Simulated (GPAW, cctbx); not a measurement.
# CaGa2: what bonding does to one electron reflection, worked out

CaGa2, P6/mmm (no. 191), a = 4.4665 Å, b = 4.4665 Å, c = 3.8717 Å, α = 90.00°, β = 90.00°, γ = 120.00°.

```
atom  mult.    x    y    z
 Ga1      2  1/3  2/3  1/2
 Ca1      1    0    0    0
```

The structure was built from the AlB2 structure type, with a starting volume within about 10 % of a database entry's, and then relaxed; it need not be the stable form.

A DFT run (GPAW, PBE, 450 eV, 6×6×6 k-points, Fermi–Dirac width 0.1 eV) gives the static X-ray structure factor of 111 as 32.661 e for the conventional cell; superposed free atoms give 32.866 e. **Problem.** Find the Fourier component V of the crystal potential and the two-beam extinction distance at 80 kV in both cases.

**1. Geometry**

The cell volume is Ω = 66.89 Å³ and d(111) = 1.9345 Å, so g = 1/d = 0.5169 Å⁻¹.

**2. The nuclei**

Electrons feel nuclei as well as electrons, so the nuclear charges are summed with the same phases.

Phase sums Σ exp(2πi h·x), turned so that the total is real and positive: Ga +2.000, Ca -1.000. Then F_Z = 31 × (+2.000) + 20 × (-1.000) = 42.00 e. The electron term has the same sign for this reflection.

**3. Mott–Bethe**

Poisson's equation, term by term, gives V = (e/4πε₀)(F_Z − F)/(πΩg²), with e/4πε₀ = 14.3996 V Å.

The prefactor is 14.3996 × 1.9345²/(π × 66.89) = 0.25642 V per electron. Free atoms: (42.00 − 32.866) × 0.25642 = 2.342 V. Crystal: (42.00 − 32.661) × 0.25642 = 2.395 V. F changes by -0.62 % and V by +2.2 %: the same 0.20 e is measured against F_Z − F = 9.1 e in place of F = 32.9 e.

**4. Extinction distance**

In the two-beam case ξ = 1/(λU) with U = 2γm₀eV/h², that is ξ = 150.41 V Å²/(γλV).

At 80 kV, λ = 0.04176 Å and γ = 1.1566. Free atoms: ξ = 1330 Å. Crystal: ξ = 1301 Å. The thickness fringes go as sin²(πt/ξ), so the two patterns slip by a quarter of a period when t|1/ξ₁ − 1/ξ₀| = 1/4, at t ≈ 1481 nm, thicker than usual samples. Thermal motion, absorption and many-beam coupling, left out here, change a real pattern.

**5. Answer**

V(111) is 2.39 V against 2.34 V, and ξ is 1301 against 1330 Å. Limits: static atoms, two beams.

Wall times of the underlying runs (CaGa2), on shared hosts:

| program | run | level | atoms | k-mesh | cutoff | hardware | wall time |
| --- | --- | --- | --- | --- | --- | --- | --- |
| GPAW | relaxation | PBE | 3 | 5×5×4 | 570 eV | 4 MPI ranks of Arm Neoverse V1 | 29 s |
| GPAW | SCF and density | PBE | 3 | 6×6×6 | 450 eV | 4 MPI ranks of Arm Neoverse V1 | 6.3 s |
| cctbx | structure factors | – | – | – | – | 1 thread of Arm Neoverse V1 | 0.32 s |

Each time is that of one step. Some steps read the files of earlier runs, which need not all be listed here.

[Outputs are excerpts: Python notices, other lines and further rows are left out; steps that failed or that the build refused (PBEsol, TPSS) are not shown.]

[Logs are printed without paths, hosts, clocks, repeated set-up lines and the standing remarks that a program may print on its own settings, such as how far it seeks lower states.]
